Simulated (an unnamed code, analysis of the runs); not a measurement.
# Scatterers in a linear Si chain, part 3 of 3

Aim: how strongly do single defects scatter electrons in this chain?

unnamed code; DFT RPBE, plane waves, PAW; relaxation of a chain's period (the session's first sound run).

So far, conductance of the junction (G₀): step 5 (the open system, spin collinear, defect one Si replaced by Ti) 1.15; step 9 (transmission, spin none, defect one atom moved sideways, not relaxed) 2.40.

## (11) The same system on other settings

This step: DFT RPBE, plane waves, PAW; transmission of a junction in a chain; changed: output.transmission.temperature = 600.0, output.transmission.reduced_basis = false (unnamed code).

System of this step: linear Si chain, one Si replaced by Ti. The cell holds 15 atoms: 14 Si and 1 Ti. Cell: a = 7.500 Å, b = 7.500 Å, c = 34.499 Å, α = 90.0°, β = 90.0°, γ = 90.0°. Regions: held atoms, 8 atoms (8 Si); free atoms, 7 atoms (6 Si and 1 Ti). Vacuum lies along a and b. The structure's axis is c.

The atoms of the transmission run (one Si replaced by Ti) are kept and the input is varied, to see whether the result depends on it. The ELF is not written this time.

input.yaml reads:

```yaml
crystal:
  lattice:
    - [7.5, 0.0, 0.0]
    - [0.0, 7.5, 0.0]
    - [0.0, 0.0, 34.4989697394]
  atoms:
    - { symbol: Si, position: [0.5, 0.5, 0.0] }
    - { symbol: Si, position: [0.5, 0.5, 0.064962268], spin: -0.05 }
    - { symbol: Si, position: [0.5, 0.5, 0.129924536], spin: 0.08 }
    - { symbol: Si, position: [0.5, 0.5, 0.194886804], spin: -0.08 }
    - { symbol: Si, position: [0.5, 0.5, 0.2630755923], spin: 0.08 }
    - { symbol: Si, position: [0.5, 0.5, 0.3295609541] }
    - { symbol: Si, position: [0.5, 0.5, 0.3929669632] }
    - { symbol: Ti, position: [0.5, 0.5, 0.467518866], spin: 1.62 }
    - { symbol: Si, position: [0.5, 0.5, 0.5420707688] }
    - { symbol: Si, position: [0.5, 0.5, 0.6054767779] }
    - { symbol: Si, position: [0.5, 0.5, 0.6719621397], spin: 0.08 }
    - { symbol: Si, position: [0.5, 0.5, 0.740150928], spin: -0.08 }
    - { symbol: Si, position: [0.5, 0.5, 0.805113196], spin: 0.08 }
    - { symbol: Si, position: [0.5, 0.5, 0.870075464], spin: -0.05 }
    - { symbol: Si, position: [0.5, 0.5, 0.935037732] }
magnetization:
  spin_polarized: true
kpoints:
  mp_grid: { grid: [1, 1, 4] }
scf:
  occupations: { method: fermi_dirac, width: 0.05 }
hamiltonian:
  xc: rpbe
output:
  transmission:
    e_range: [-2, 2]
    de: 0.035
    kmesh: [1, 1]
    reduced_basis: false
    leads: [[14, 0]]
    temperature: 600.0
  dos: { projected: true, e_range: [-4, 3] }
  write_potential: true
  write_density: true
  volumetric_format: npy
```

On the command line:

```console
> dft run input.yaml --threads 4 --pin off --max-ram 8192MiB --backend cpu --events-out ev --progress --plain --runs-dir out
```

Run time: 12 min. Hardware: 4 threads of Arm Neoverse V2, shared host; peak memory 3.4 GiB.

This step gave:

* energy at zero smearing: -11419.7937 eV
* total moment: 2.182 μB
* absolute moment: 5.426 μB
* step of the lead's Hamiltonian: 153.4 meV
* conductance of the junction: 1.097 G₀

Transmission against energy, zero at the Fermi level:

```
energy (eV)  spin up  spin down
     -2.000        0          0
     -1.790        0          0
     -1.615        0          0
     -1.405        0          0
     -1.195    0.252          0
     -1.160     1.36    0.00630
     -1.055     1.95      0.170
     -0.985     1.52      0.795
     -0.810     1.72      0.188
     -0.600     2.03      0.255
     -0.530     2.23      0.274
     -0.390     1.33      0.242
     -0.215     1.13      0.208
     -0.005     2.13      0.221
      0.030     2.22      0.230
      0.205     1.83      0.347
      0.415     1.97      0.770
      0.555     2.18      0.969
      0.590     2.17      0.973
      0.800     1.79      0.819
      1.010     1.61      0.754
      1.185     1.64      0.870
      1.395     1.73       1.26
      1.605     1.85       1.82
      1.815     2.04       2.16
```

The open channels of the lead by energy, zero at the Fermi level:

```
energy (eV)  spin up  spin down
      -2.00        0          0
      -1.90        0          0
      -1.79        0          0
      -1.69        0          0
      -1.58        0          0
      -1.48        0          0
      -1.37        2          0
      -1.23        3          0
      -1.12        3          3
      -1.02        3          3
      -0.92        3          3
      -0.81        3          3
      -0.70        3          3
      -0.60        3          3
      -0.49        3          3
      -0.39        3          3
      -0.28        3          3
      -0.18        3          3
      -0.07        3          3
      -0.01        3          3
       0.07        3          3
       0.17        3          3
       0.28        3          3
       0.38        3          3
       0.48        3          3
       0.59        3          3
       0.69        3          3
       0.80        3          3
       0.91        3          3
       1.01        3          3
       1.11        3          3
       1.22        3          3
       1.36        3          3
       1.47        3          3
       1.57        3          3
       1.68        3          3
       1.78        3          3
       1.89        3          3
       1.99        3          3
```

It took 12 min against 3.1 min for the run it varies, and the conductance is 1.10 G₀ against 1.15 G₀.

Side by side:

```csv
quantity,this run,the run it varies,difference
"transmission at the energy nearest the Fermi level, spin up",2.1326,2.1326,5.6e-6
"transmission at the energy nearest the Fermi level, spin down",0.22104,0.22105,-3.7e-7
conductance of the junction (G₀),1.0967,1.1525,-0.0558
```

## (12) Outcome

```
conductance of the perfect wire                                  : 3.00 G₀
conductance, one Si replaced by Ti                               : 1.15 G₀
thermopower, one Si replaced by Ti                               : -9.76 μV/K
spin polarisation of T at the Fermi level, one Si replaced by Ti : 81.2 %
conductance, one atom moved sideways, not relaxed                : 2.40 G₀
thermopower, one atom moved sideways, not relaxed                : -1.43 μV/K
```

In words: The lowest conductance comes with one Si replaced by Ti (1.15 G₀) and the highest with one atom moved sideways, not relaxed (2.40 G₀). With one Si replaced by Ti, 38 % of the conductance of that run's own lead (3.00 G₀) is left. With one atom moved sideways, not relaxed, 80 % of the conductance of that run's own lead (3.00 G₀) is left. The transmission with two Si replaced by Ta, 2 periods apart was not obtained (refused). Transport is coherent and elastic here: the atoms are frozen, so scattering by vibrations plays no part. The free region is short: held atoms still bear up to 1.0 eV/Å after a relaxation. Spin-orbit coupling is left out, which matters for the bands of heavy atoms. No search over magnetic orders was made; another may lie lower. In 2 runs the program finds the step of the lead's Hamiltonian too large, so longer leads may change the transmission. One term of the program's error estimate for a conductance, of a junction or of the perfect wire, reaches 52 % in this session. The lead's cell of one atom keeps the chain straight and evenly spaced; a zigzag or dimerised form may lie lower.

[Logs are printed without paths, hosts, clocks, repeated set-up lines and the standing remarks that a program may print on its own settings, such as how far it seeks lower states.]

[Hosts, paths, dates, database ids (printed as entryN), source tags and the programs' standing remarks are cut or masked in the printed files.]
